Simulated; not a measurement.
# Mo(100) / 4 layers W(100) / Mo(100): conductance against the plane-wave cutoff, part 2 of 2

Aim: how far does the plane-wave cutoff move the conductance of Mo(100) / 4 layers W(100) / Mo(100), and what does each rung cost?

unnamed code; plane-wave DFT, PBE, PAW files; ballistic transport by layer matching (Landauer), zero bias.

So far: The starting structure; Rung 1; Rung 2; Rung 3; Rung 4; Rung 5.

## 7. Rung 6

This rung of a ladder sets the plane-wave cutoff to 420 eV.

Contents of input.yaml:

```yaml
crystal:
  lattice:
    - [3.147, 0.0, 0.0]
    - [0.0, 3.147, 0.0]
    - [0.0, 0.0, 22.136405219]
  atoms:
    - { symbol: Mo, position: [0.0, 0.0, 0.035541001] }
    - { symbol: Mo, position: [0.5, 0.5, 0.106623003] }
    - { symbol: Mo, position: [0.0, 0.0, 0.177705005] }
    - { symbol: Mo, position: [0.5, 0.5, 0.248787007] }
    - { symbol: Mo, position: [0.0, 0.0, 0.319869009] }
    - { symbol: W, position: [0.5, 0.5, 0.3915575075] }
    - { symbol: W, position: [0.0, 0.0, 0.4638525025] }
    - { symbol: W, position: [0.5, 0.5, 0.5361474975] }
    - { symbol: W, position: [0.0, 0.0, 0.6084424925] }
    - { symbol: Mo, position: [0.5, 0.5, 0.680130991] }
    - { symbol: Mo, position: [0.0, 0.0, 0.751212993] }
    - { symbol: Mo, position: [0.5, 0.5, 0.822294995] }
    - { symbol: Mo, position: [0.0, 0.0, 0.893376997] }
    - { symbol: Mo, position: [0.5, 0.5, 0.964458999] }
kpoints:
  mp_grid: { grid: [10, 10, 2] }
hamiltonian:
  xc: pbe
scf:
  occupations: { method: fermi_dirac, width: 0.1 }
output:
  transmission:
    leads: [[0, 1]]
    kmesh: [16, 16]
    e_range: [-0.27, 0.27]
    de: 0.036
basis:
  ecutwfc: 420
```

Command:

```
dft run input.yaml --threads 4 --pin off --max-ram 8192MiB --backend cpu --events-out ev --progress --plain --runs-dir out
```

Numbers of over 12 decimals in the logs are rounded to 6 here.

Log:

```text
[...]
Crystal: 14 atoms, lattice volume = 219.230 Å³
Basis set: ecut = 420 eV, 4321 PW (Γ)
Bands: 118, of which v1, the nominal top of the filled ones, is band 98 counted from 1 (97 counted from 0)
Symmetry: 16 space group operations
[...]
k-points: 42 of 200
[...]
SCF iter   1: F=—  HF=-91099.595230 eV  |F-HF|=—  |Δ(HF+E_count)|=         —  Δρ=2.88e-3  dr2=7.73e-2  ethr=1.77e-3  ⟨swp⟩=4.3  Hψ=18178  notcnv=0
[...]
SCF iter   7: F=-91099.592650 eV  HF=-91099.592650 eV  |F-HF|=1.71e-8  |Δ(HF+E_count)|=   1.46e-8  Δρ=1.15e-6  dr2=1.81e-8  ethr=5.10e-11  ⟨swp⟩=3.0  Hψ=9720  notcnv=0
SCF 1 converged in 7 iterations: F = -91099.592650 eV  dr2 = 1.81e-8
[...]
transmission: 198 of 1980 steps passed
transmission: 396 of 1980 steps passed
[...]
transmission: 1980 of 1980 steps passed
SCF converged after 7 iterations
Free energy (F): -91099.592650 eV
[...]
Internal energy: -91099.319525 eV  (E = F + TS)
E sigma→0 (E₀):  -91099.456087 eV
Entropy (-TS):   -0.273125 eV (-19.509 meV/atom)
Fermi energy:    21.602685 eV
[...]
--- Band table (eV; the first three rows and the last of 42) ---
  k-point 0: bands = [... 94 lower, 20.6859, 20.6859, 21.1106, 21.1276, 21.3036, 21.3211, 21.5086, 21.5086, ... 16 higher]
  k-point 1: bands = [... 94 lower, 20.7311, 20.8208, 21.0218, 21.0218, 21.0377, 21.0377, 21.5240, 21.5723, ... 16 higher]
  k-point 2: bands = [... 94 lower, 20.8909, 20.9308, 21.2157, 21.2377, 21.6070, 21.6373, 21.7046, 21.7085, ... 16 higher]
  k-point 41: bands = [... 94 lower, 22.5413, 22.5413, 22.8980, 22.8980, 23.3298, 23.3298, 23.4346, 23.4346, ... 16 higher]
--- Transmission ---
  basis      : 89 plane waves across, 44 finite elements along
  points     : 45, standing for a mesh of 16 x 16
[...]
filled         : 4.0 meV under the level at which it is neutral
    channels       : 1.695312e0 a spin
[...]
slowest decay  : 0.0417 /Å at (0.3750, 0.3750)
  junction   : crystal 0 to crystal 0, 0.70 to 21.26 Å
    transmission   : 1.282663e0 a spin
[...]
resistance     : 2.3318e-4 Ω µm² beyond half of each lead's own
```

Run time: 54 s. Hardware: 4 threads of AMD EPYC 7R43, shared host; peak memory 1.3 GiB.

Numbers from this step:

```yaml
free_energy: -91099.5926 eV
energy_at_zero_smearing: -91099.4561 eV
fermi_energy: 21.60 eV
cell_area: 9.904 Å²
step_of_the_lead_s_potential: 0.9 meV
ballistic_conductance_of_the_lead: 1.30e15 S/m²
estimated_errors_of_the_lead_s_conductance: 0, 10.5, 0.1 % (band edges, k-mesh, distance from neutral)
lead_conductance_per_cell: 1.667 G₀
conductance_of_the_junction: 1.00e15 S/m²
junction_conductance_per_cell: 1.278 G₀
estimated_errors_of_the_junction_s_conductance: 0.1, 0, 10.3, 0.2, 0.1 % (energy step, band edges, k-mesh, leads' steps, distance from neutral)
area_resistance_that_the_stack_adds_contact_term_taken_off_spin_by_spin: 0.2332 fΩ m²
```

Per spin. The transmission, zone mean by energy, zero at the Fermi level:

```tsv
energy (eV)	transmission, zone mean
-0.270	1.27
-0.234	1.25
-0.198	1.24
-0.162	1.26
-0.126	1.25
-0.090	1.28
-0.054	1.26
-0.018	1.25
0.018	1.28
0.054	1.31
0.090	1.32
0.126	1.33
0.162	1.35
0.198	1.50
0.234	1.56
0.270	1.62
```

The lead's potential steps by 0.9 meV from period to period, small in itself. The program estimates the junction's conductance to 10 % from the k-mesh, 0.1 % from the leads' distance from neutral and 0.2 % from their steps.

## 8. Rung 7

This rung of a ladder sets the plane-wave cutoff to 500 eV.

input.yaml: that of step 7 with these lines changed.

```diff
@@ -33,2 +33,2 @@
 basis:
-  ecutwfc: 420
+  ecutwfc: 500
```

Log:

```text
[...]
Crystal: 14 atoms, lattice volume = 219.230 Å³
Basis set: ecut = 500 eV, 5557 PW (Γ)
Bands: 118, of which v1, the nominal top of the filled ones, is band 98 counted from 1 (97 counted from 0)
Symmetry: 16 space group operations
[...]
k-points: 42 of 200
[...]
--- Transmission ---
  basis      : 101 plane waves across, 42 finite elements along
  points     : 45, standing for a mesh of 16 x 16
[...]
filled         : 4.0 meV under the level at which it is neutral
    channels       : 1.695312e0 a spin
[...]
slowest decay  : 0.0421 /Å at (0.3750, 0.3750)
  junction   : crystal 0 to crystal 0, 0.70 to 21.26 Å
    transmission   : 1.282332e0 a spin
[...]
resistance     : 2.3334e-4 Ω µm² beyond half of each lead's own
[key lines of the parts left out:]
SCF converged after 7 iterations
Free energy (F): -91099.606931 eV
Fermi energy:    21.602546 eV
```

Wall time 58 s (4 threads); peak memory 1.6 GiB.

This step gave:

* free energy: -91099.6069 eV
* energy at zero smearing: -91099.4704 eV
* step of the lead's potential: 0.8 meV
* area resistance that the stack adds (contact term taken off, spin by spin): 0.2333 fΩ m²

The conductance of the junction is 1.0e15 S/m², 0.020 % under the 1.0e15 S/m² of the last finished run, within the error estimates, leads' steps apart, of 10 and 10 %.

## 9. Rung 8

This rung of a ladder sets the plane-wave cutoff to 600 eV.

input.yaml: that of step 8 with these lines changed.

```diff
@@ -33,2 +33,2 @@
 basis:
-  ecutwfc: 500
+  ecutwfc: 600
```

Log:

```text
[...]
Crystal: 14 atoms, lattice volume = 219.230 Å³
Basis set: ecut = 600 eV, 7297 PW (Γ)
Bands: 118, of which v1, the nominal top of the filled ones, is band 98 counted from 1 (97 counted from 0)
Symmetry: 16 space group operations
[...]
k-points: 42 of 200
[...]
--- Transmission ---
  basis      : 121 plane waves across, 34 finite elements along
  points     : 45, standing for a mesh of 16 x 16
[...]
filled         : 4.0 meV under the level at which it is neutral
    channels       : 1.695312e0 a spin
[...]
slowest decay  : 0.0421 /Å at (0.3750, 0.3750)
  junction   : crystal 0 to crystal 0, 0.70 to 21.26 Å
    transmission   : 1.282284e0 a spin
[...]
resistance     : 2.3336e-4 Ω µm² beyond half of each lead's own
[key lines of the parts left out:]
SCF converged after 7 iterations
Free energy (F): -91099.609194 eV
Fermi energy:    21.602503 eV
```

It took 80 s on 4 threads; peak memory 1.9 GiB; 4.9 min of CPU time.

This step gave:

- free energy: -91099.6092 eV
- energy at zero smearing: -91099.4726 eV
- area resistance that the stack adds (contact term taken off, spin by spin): 0.2334 fΩ m²

Per spin. Transmission, zone mean against energy, zero at the Fermi level:

```tsv
energy (eV)	transmission, zone mean
-0.270	1.27
-0.234	1.25
-0.198	1.24
-0.162	1.26
-0.126	1.25
-0.090	1.28
-0.054	1.26
-0.018	1.25
0.018	1.28
0.054	1.31
0.090	1.32
0.126	1.33
0.162	1.35
0.198	1.50
0.234	1.56
0.270	1.62
```

The conductance of the junction is 1.0e15 S/m², 0.0040 % under the 1.0e15 S/m² of the last finished run, within the error estimates, leads' steps apart, of 10 and 10 %.

## 10. The ladder

Times are for 4 threads of AMD EPYC 7R43, shared host. The series side by side:

```tsv
no.	rung (eV)	conductance of the junction (S/m²)	area resistance that the stack adds (contact term taken off, spin by spin) (fΩ m²)	time	memory (GiB)
1	420	1.00e15	0.2332	54 s	1.3
2	500	1.00e15	0.2333	58 s	1.6
3	600	1.00e15	0.2334	80 s	1.9
```

The runs together. Transmission, zone mean, 420 = 500 = 600 against energy, zero at the Fermi level:

```tsv
energy (eV)	transmission, zone mean, 420 = 500 = 600
-0.270	1.27
-0.234	1.25
-0.198	1.24
-0.162	1.26
-0.126	1.25
-0.090	1.28
-0.054	1.26
-0.018	1.25
0.018	1.28
0.054	1.31
0.090	1.32
0.126	1.33
0.162	1.35
0.198	1.50
0.234	1.56
0.270	1.62
```

## 11. Outcome

| Property | Result |
| --- | --- |
| conductance, plane-wave cutoff 420 | 1.000×10¹⁵ S/m² |
| conductance, plane-wave cutoff 500 | 0.9999×10¹⁵ S/m² |
| conductance, plane-wave cutoff 600 | 0.9999×10¹⁵ S/m² |

**Reading.** Over the ladder the conductance spans 36 %. Distance from the last rung (600, 80 s): 150: 36 % in 20 s; 200: 29 % in 18 s; 250: 2.3 % in 22 s; 300: 1.0 % in 28 s; 360: 0.044 % in 35 s; 420: 0.024 % in 54 s; 500: 0.0040 % in 58 s. From 300 on, every rung lies within 2 % of the last, at 36 % of its time. That rung is coarser than advised, so other results of it aren't to be trusted. The area resistance, a difference of two terms and so more sensitive, spans 0.233 to 0.233 fΩ m² over the rungs at advised settings. The last rung is a reference, not a proven limit, and errors from the settings that all rungs share don't show in this ladder. Spin-orbit coupling is left out, which matters for W. Among the rungs at advised settings, the program's error estimate for the conductance, leads' steps apart, is near 10 %. W(100) is compressed by 0.56 % in plane to fit Mo(100), at its own atomic volume.

[Logs are printed without paths, hosts, clocks, repeated set-up lines and the standing remarks that a program may print on its own settings, such as how far it seeks lower states.]

[Hosts, paths, dates, database ids (printed as entryN), source tags and the programs' standing remarks are cut or masked in the printed files.]
